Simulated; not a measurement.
**Ti2NO2 MXene monolayer in a perpendicular field**

Wanted: the out-of-plane response of the Ti2NO2 MXene monolayer. A positive field points along +c.

Calculated with an electronic-structure code; plane-wave DFT, PBE-D3(BJ), built-in PAW (set soft_1); PAW set soft_1.

Report form: the programs' logs are mostly left out.

**1. Set-up**

The cell holds 5 atoms: 2 O, 2 Ti and 1 N. Its edges and angles: a = 3.029 Å, b = 3.029 Å, c = 40.416 Å, α = 90.0°, β = 90.0°, γ = 120.0°. Vacuum lies along c.

**2. Relaxing the slab**

The starting cell is a guess, so the in-plane lattice and the atoms are relaxed first, with the slab cut off from its images along the normal.

The input, input.yaml:

```yaml
crystal:
  lattice:
    - [3.02874, 0.0, 0.0]
    - [-1.51437, 2.6229657815, 0.0]
    - [0.0, 0.0, 40.4158413354]
  atoms:
    - { symbol: O, position: [0.3333333333, 0.6666666667, 0.4416585035] }
    - { symbol: Ti, position: [0.6666666667, 0.3333333333, 0.4704308986], spin: 1.0 }
    - { symbol: "N", position: [0.0, 0.0, 0.5] }
    - { symbol: Ti, position: [0.3333333333, 0.6666666667, 0.5295691014], spin: 1.0 }
    - { symbol: O, position: [0.6666666667, 0.3333333333, 0.5583414965] }
  periodic: [true, true, false]
magnetization:
  spin_polarized: true
kpoints:
  mp_grid: { grid: [12, 12, 1] }
hamiltonian:
  xc: pbe
  dispersion: d3bj
  pseudopotentials: { kind: paw, paw: { folder: soft_1 } }
scf:
  occupations: { method: fermi_dirac, width: 0.05 }
  convergence: { dr2_threshold: 1.0e-09 }
relax:
  f_tol: 0.004
  max_steps: 90
  cell: {}
output:
  write_potential: true
  write_density: true
  volumetric_format: npy
```

Command:

```console
dft run input.yaml --threads 2 --pin off --max-ram 3072MiB --backend cpu --events-out ev --progress --plain --runs-dir out
```

It took 2.1 min on 2 threads of Arm Neoverse V1, shared host; peak memory 0.74 GiB.

Step by step:

```
step  energy less that of the first step (eV)  largest force component (eV/Å)  volume (Å³)
   1                                   0.0000                          3.7527       321.07
   2                                  -0.8205                          0.7034       315.18
   3                                  -0.8581                          0.2697       308.82
   4                                  -0.8609                          0.0108       310.59
   5                                  -0.8610                          0.0022       310.51
  6*                                  -0.8574                          0.0029       310.51
   7                                  -0.8575                          0.0012       310.28
  8*                                  -0.8574                          0.0012       310.28
```

Relaxation steps marked * repeat the geometry before them on a plane-wave basis chosen anew for their cell, so energy and pressure can jump there.

Forces are held to the 12 operations that the run works with; a distortion that breaks them can't arise in this run.

```
cell as run  before  after  change
      a (Å)   3.029  2.977  -1.7 %
      b (Å)   3.029  2.977  -1.7 %
```

The atoms that moved most (Å, along periodic axes as changes of fractional coordinates times the final cell, across vacuum about the mean position):

```
atom     dx     dy      dz  length
  O5  0.000  0.000  -0.146   0.146
  O1  0.000  0.000   0.146   0.146
 Ti2  0.000  0.000  -0.067   0.067
 Ti4  0.000  0.000   0.067   0.067
```

The relaxed structure:

```xyz
5
Lattice="2.9774 0.0000 0.0000 -1.4887 2.5785 0.0000 0.0000 0.0000 40.4158" Properties=species:S:1:pos:R:3
O     0.0000    1.7190   17.9956
Ti    1.4887    0.8595   18.9463
N     0.0000    0.0000   20.2079
Ti    0.0000    1.7190   21.4696
O     1.4887    0.8595   22.4203
```

Numbers from this step:

* energy at zero smearing: -6526.4574 eV

The lattice constant a goes from 3.029 to 2.977 Å.

**3. Single point, field 0**

A sawtooth potential applies the field, turning back in the middle of the vacuum. With the dipole correction the typed value is the field outside the slab. The induced dipole is small, so the SCF threshold is tight.

The cell differs from the one that the last finished run ended in (c 40.416 → 22.425 Å).

The input, input.yaml:

```yaml
crystal:
  lattice:
    - [2.9774000378, 0.0, 0.0]
    - [-1.4887000189, 2.57850407, 0.0]
    - [0.0, 0.0, 22.4246897744]
  atoms:
    - { symbol: O, position: [0.3333333333, 0.6666666667, 0.4013433448] }
    - { symbol: Ti, position: [0.6666666667, 0.3333333333, 0.4437391914] }
    - { symbol: "N", position: [0.0, 0.0, 0.5] }
    - { symbol: Ti, position: [0.3333333333, 0.6666666667, 0.5562608086] }
    - { symbol: O, position: [0.6666666667, 0.3333333333, 0.5986566552] }
kpoints:
  mp_grid: { grid: [18, 18, 1] }
  band_path:
    path: [[0, 0, 0], [0.5, 0, 0], [0.33333333, 0.33333333, 0], [0, 0, 0]]
    npoints: 16
hamiltonian:
  xc: pbe
  dispersion: d3bj
  pseudopotentials: { kind: paw, paw: { folder: soft_1 } }
scf:
  occupations: { method: fermi_dirac, width: 0.02585 }
  convergence: { dr2_threshold: 1.0e-10 }
efield:
  axis: 3
  dipole_correction: true
  ramp_position: 0.97
  ramp_width: 0.06
  amplitude: 0
output:
  dos: { projected: true, e_range: [-6, 5] }
  write_potential: true
  write_density: true
  volumetric_format: npy
  elf: true
```

The job ended after 25 s (2 threads; peak memory 0.46 GiB).

This step gave:

| Item | Value |
| --- | --- |
| energy at zero smearing | -6526.4564 eV |
| work function, upper face | 5.789 eV |
| dipole along the normal | 3.39e-6 e·Å |

Running mean over a fixed 2.5 Å (it still follows the layers) of the planar mean; the ramp of the sawtooth is left out. Electron's electrostatic potential energy less the Fermi level against z:

```
z (Å)  electron's electrostatic potential energy less the Fermi level (eV)
  3.0                                                                 5.79
  3.5                                                                 5.79
  4.0                                                                 5.79
  4.5                                                                 5.79
  5.0                                                                 5.79
  5.5                                                                 5.79
  6.0                                                                 5.78
  6.5                                                                 5.75
  7.0                                                                 5.58
  7.5                                                                 4.39
  8.0                                                                 1.54
  8.5                                                                -2.30
  9.0                                                                -6.26
  9.5                                                                -9.27
 10.0                                                                -11.1
 10.5                                                                -11.2
 11.0                                                                -10.8
 11.5                                                                -10.8
 12.0                                                                -11.2
 12.5                                                                -10.9
 13.0                                                                -8.90
 13.5                                                                -5.69
 14.0                                                                -1.70
 14.5                                                                 2.07
 15.0                                                                 4.68
 15.5                                                                 5.63
 16.0                                                                 5.76
 16.5                                                                 5.78
 17.0                                                                 5.79
 17.5                                                                 5.79
 18.0                                                                 5.79
 18.5                                                                 5.79
 19.0                                                                 5.79
```

The density of states has structure finer than the step of the table below, so its rows give means over 0.2 eV, whole bins alone (the curve runs from -6 to 1.64 eV). Peaks (eV: height): -5.75: 19.3, -5.59: 9.44, -5.28: 21.2, -4.48: 17.8, -3.96: 9.99, -3.33: 22.1, 1.06: 16.7.

Density of states against energy, zero at the Fermi level; means over each step:

energy (eV), density of states (states/eV a cell) and a bar:
```
     -5.8        6.1 #######################
     -5.6        5.5 #####################
     -5.4        4.4 #################
     -5.2        7.7 #############################
     -5.0        4.1 ###############
     -4.8        2.9 ###########
     -4.6        5.7 ######################
     -4.4        5.7 ######################
     -4.2        3.4 #############
     -4.0        6.1 #######################
     -3.8        3.4 #############
     -3.6        3.7 ##############
     -3.4        6.2 ########################
     -3.2        1.8 #######
     -3.0        1.3 #####
     -2.8        1.2 #####
     -2.6        1.7 #######
     -2.4        0.6 ##
     -2.2        0.0 
     -2.0        0.0 
     -1.8        0.0 
     -1.6        0.0 
     -1.4        0.0 
     -1.2        0.0 
     -1.0        0.0 
     -0.8        0.0 
     -0.6        0.0 
     -0.4        1.0 ####
     -0.2        2.3 #########
      0.0        3.7 ##############
      0.2        2.3 #########
      0.4        1.3 #####
      0.6        1.7 ######
      0.8        1.8 #######
      1.0        7.9 ##############################
      1.2        6.6 #########################
      1.4        5.1 ###################
```

Projected DOS per atom over height of the atomic layer and energy from the Fermi level. Layers: O Ti N Ti O from below.

Values in states/eV, 22 rows by 5 columns, each cell a mean:
```
0.18 2.13 0.23 2.13 0.18
0.25 3.31 0.33 3.31 0.25
0.08 0.83 0.12 0.83 0.08
0.06 0.53 0.07 0.53 0.06
0.21 1.31 0.13 1.31 0.21
0.24 0.69 0.05 0.69 0.24
0.00 0.00 0.00 0.00 0.00
0.00 0.00 0.00 0.00 0.00
0.00 0.00 0.00 0.00 0.00
0.00 0.00 0.00 0.00 0.00
0.00 0.00 0.00 0.00 0.00
0.13 0.01 0.24 0.01 0.13
0.37 0.06 0.57 0.06 0.37
0.32 0.10 0.53 0.10 0.32
1.22 0.23 1.52 0.23 1.22
1.02 0.26 0.96 0.26 1.02
1.52 0.44 0.81 0.44 1.52
2.33 0.47 0.19 0.47 2.33
1.14 0.43 0.18 0.43 1.14
1.40 0.98 1.45 0.98 1.40
1.12 0.76 0.85 0.76 1.12
1.64 0.79 1.13 0.79 1.64
```
Columns: height of the atomic layer (Å) from 9 to 13.4 (not evenly spaced); rows upwards: energy from the Fermi level (eV) from -5.96 to 1.6.

The electronic bands at the labelled points (eV, zero at the Fermi level):

```
  point  band 17  band 18  band 19  band 20  band 21  band 22  band 23  band 24
      Γ    -4.93    -2.79    -2.26    -2.26     0.03     0.03     0.79     0.98
halfway    -4.73    -4.08    -3.34    -2.85    -0.18     0.90     1.12     1.61
      M    -4.49    -4.49    -3.44    -3.34    -0.43     1.03     1.63     1.88
halfway    -4.49    -4.30    -3.93    -3.38     0.12     1.06     1.35     1.81
      K    -4.40    -4.40    -3.80    -3.80     0.59     1.01     1.01     1.81
halfway    -4.51    -3.96    -3.90    -2.97     0.07     0.88     1.38     1.41
      Γ    -4.93    -2.79    -2.26    -2.26     0.03     0.03     0.79     0.98
```

Electrostatic potential energy in the ca plane at fractional y = 0.333, with atoms of Ti and O within 0.2 Å of it. With pseudopotentials it is smooth inside the atoms' cores, unlike the true potential.

Ten even steps from '0' (-39 eV) to '9' (6 eV), each cell a mean:
```
99999999999999999863125788777668999999999999
99999999999999999730001688886102899999999999
99999999999999999720000688884001799999999999
99999999999999999840002688886214999999999999
99999999999999999874236788777778999999999999
99999999999999999987778887655789999999999999
99999999999999999988888887544789999999999999
99999999999999999887677887656789999999999999
```
Columns run along c (16.0 Å, from fractional 0.12 to 0.83 of the cell; values clipped at the 3rd and 97th percentile), rows up along a (3.0 Å). Atoms in or near the plane, at fractional coordinates: Ti at (0.44, 0.67), O at (0.60, 0.67).

Valence density in the ca plane at fractional y = 0.333, with atoms of Ti and O within 0.2 Å of it. It is the smooth field of the valence electrons, not physical close to the nuclei.

Ten steps, logarithmic in the rise over the least value, from '0' (0 e/Å³) to '9' (11 e/Å³), each cell a mean:
```
00000000000000001235653222223554200000000000
00000000000000000148986321135786310000000000
00000000000000000158996311135897410000000000
00000000000000000147885221225776310000000000
00000000000000001234553322223443200000000000
00000000000000002333223333333221000000000000
00000000000000012333223343343211000000000000
00000000000000002333223333333321100000000000
```
Columns run along c (16.0 Å, from fractional 0.12 to 0.83 of the cell), rows up along a (3.0 Å). Atoms in or near the plane, at fractional coordinates: Ti at (0.44, 0.67), O at (0.60, 0.67).

ELF in the ca plane at fractional y = 0.333, with atoms of Ti and O within 0.2 Å of it. It is the smooth field of the valence electrons, not physical close to the nuclei.

Ten even steps from '0' (0.00) to '9' (0.82), each cell a mean:
```
00000000000000000012213652242115899731000000
00000000000000000000038885111148889962000000
00000000000000000000048787111159659962000000
00000000000000000000037884121148999852000000
00000000000000000013323442353114788631000000
00000000000000000136763114774111233100000000
00000000000000000147885226884121000000000000
00000000000000000135752113774111244200000000
```
Columns run along c (16.0 Å, from fractional 0.07 to 0.78 of the cell), rows up along a (3.0 Å). Atoms in or near the plane, at fractional coordinates: Ti at (0.44, 0.67), O at (0.60, 0.67).

The work function of the upper face is 5.79 eV.

**4. Atoms held, field 0.1 V/Å**

input.yaml, as its differences from that of step 3:

```diff
@@ -26,7 +26,6 @@
   dipole_correction: true
-  ramp_position: 0.97
-  ramp_width: 0.06
-  amplitude: 0
+  ramp_position: 0.9269
+  ramp_width: 0.1463
+  amplitude: 0.1
 output:
-  dos: { projected: true, e_range: [-6, 5] }
   write_potential: true
@@ -34,2 +33 @@
   volumetric_format: npy
-  elf: true
```

Elapsed: 25 s, on 2 threads; peak memory 0.44 GiB.

The dipole is 0.0232 e·Å.

**5. Atoms held, field -0.1 V/Å**

input.yaml, as its differences from that of step 4:

```diff
@@ -28,3 +28,3 @@
   ramp_width: 0.1463
-  amplitude: 0.1
+  amplitude: -0.1
 output:
```

The job ended after 25 s (2 threads; peak memory 0.44 GiB).

The dipole is -0.0232 e·Å.

**6. Response, atoms held**

This step: plane-wave DFT, PBE-D3(BJ), built-in PAW (set soft_1); response to a field along the normal, atoms held; PAW set soft_1.

The dipoles give the slope, and the difference of two potentials shows where the field is screened.

Numbers from this step:

```yaml
equivalent_conductor_thickness_p_eps_0ae: 5.470 Å
distance_between_the_outer_atoms: 4.425 Å
```

Table of dipole of the cell by applied field:

```
applied field (V/Å)  dipole of the cell (e·Å)
            -0.1000                   -0.0232
             0.0000                    3.4e-6
             0.1000                    0.0232
```

Local field over the applied field, running mean. From the potentials at -0.1 and 0.1 V/Å; running mean over 2.5 Å. Table of local field over applied field by z:

```
z (Å)  local field over applied field
 4.04                           1.000
 4.48                           1.000
 4.78                           1.000
 5.23                           0.999
 5.53                           0.998
 5.98                           0.994
 6.43                           0.980
 6.73                           0.959
 7.18                           0.894
 7.47                           0.822
 7.92                           0.685
 8.37                           0.526
 8.67                           0.418
 9.12                           0.269
 9.42                           0.185
 9.87                          0.0938
10.32                          0.0455
10.61                          0.0304
11.06                          0.0274
11.36                          0.0274
11.81                          0.0304
12.11                          0.0455
12.56                          0.0938
13.01                           0.185
13.31                           0.269
13.75                           0.418
14.05                           0.526
14.50                           0.685
14.95                           0.822
15.25                           0.894
15.70                           0.959
16.00                           0.980
16.44                           0.994
16.89                           0.998
17.19                           0.999
17.64                           1.000
17.94                           1.000
18.39                           1.000
```

Electrons, planar mean, per unit field. Induced electron density against z:

```
z (Å)  induced electron density (e/Å³ per V/Å)
  4.5                                   3.9e-7
  5.0                                   1.5e-6
  5.5                                   6.1e-6
  6.0                                   2.4e-5
  6.5                                   9.2e-5
  7.0                                   3.3e-4
  7.5                                  0.00104
  8.0                                  0.00274
  8.5                                  0.00371
  9.0                                  0.00167
  9.5                                   8.1e-4
 10.0                                  -7.8e-5
 10.5                                   5.7e-4
 11.0                                   9.5e-5
 11.5                                  -1.9e-4
 12.0                                  -4.5e-4
 12.5                                   4.8e-5
 13.0                                 -0.00119
 13.5                                 -0.00172
 14.0                                 -0.00383
 14.5                                 -0.00242
 15.0                                  -8.9e-4
 15.5                                  -2.7e-4
 16.0                                  -7.5e-5
 16.5                                  -2.0e-5
 17.0                                  -4.9e-6
 17.5                                  -1.2e-6
 18.0                                  -3.2e-7
```

By hand: between -0.1 and 0.1 V/Å the dipole changes by 0.04641 e·Å, a slope of 0.2321 e·Å²/V. A perfect conductor of thickness t has p = ε₀AEt, so t = 180.95 × 0.2321 / 7.677 = 5.47 Å (e/ε₀ = 180.95 V·Å, A in Å²).

The induced dipole is that of a conductor 5.47 Å thick.

**7. Outcome**

| Item | Value |
| --- | --- |
| gap without field | none |
| work function, upper face | 5.79 eV |
| equivalent conductor thickness, atoms held | 5.47 Å |

The induced dipole equals that of a perfect conductor 5.47 Å thick, while the outer atoms lie 4.42 Å apart. There is no gap over 0.03 eV, with or without the field. The first relaxation ran with spin and lost its moment, and the later runs have none; other magnetic states were not tried. The MXene's terminations sit over the metal atoms of its far layer; the site over carbon or nitrogen, which some compounds prefer, was not run.

[Logs are printed without paths, hosts, clocks, repeated set-up lines and the standing remarks that a program may print on its own settings, such as how far it seeks lower states.]

[Hosts, paths, dates, database ids (printed as entryN), source tags and the programs' standing remarks are cut or masked in the printed files.]

[Maps of the electrostatic potential energy from the program leave out the sawtooth potential of an applied field or a dipole correction, so their vacuum need not be flat; planar profiles and work functions include it.]

[The density of states shown here was stored with 400 of the rows of the run's finer table, so its peaks can read low, often by over a quarter, or be missed, and its means over a window can be off by a tenth or more.]
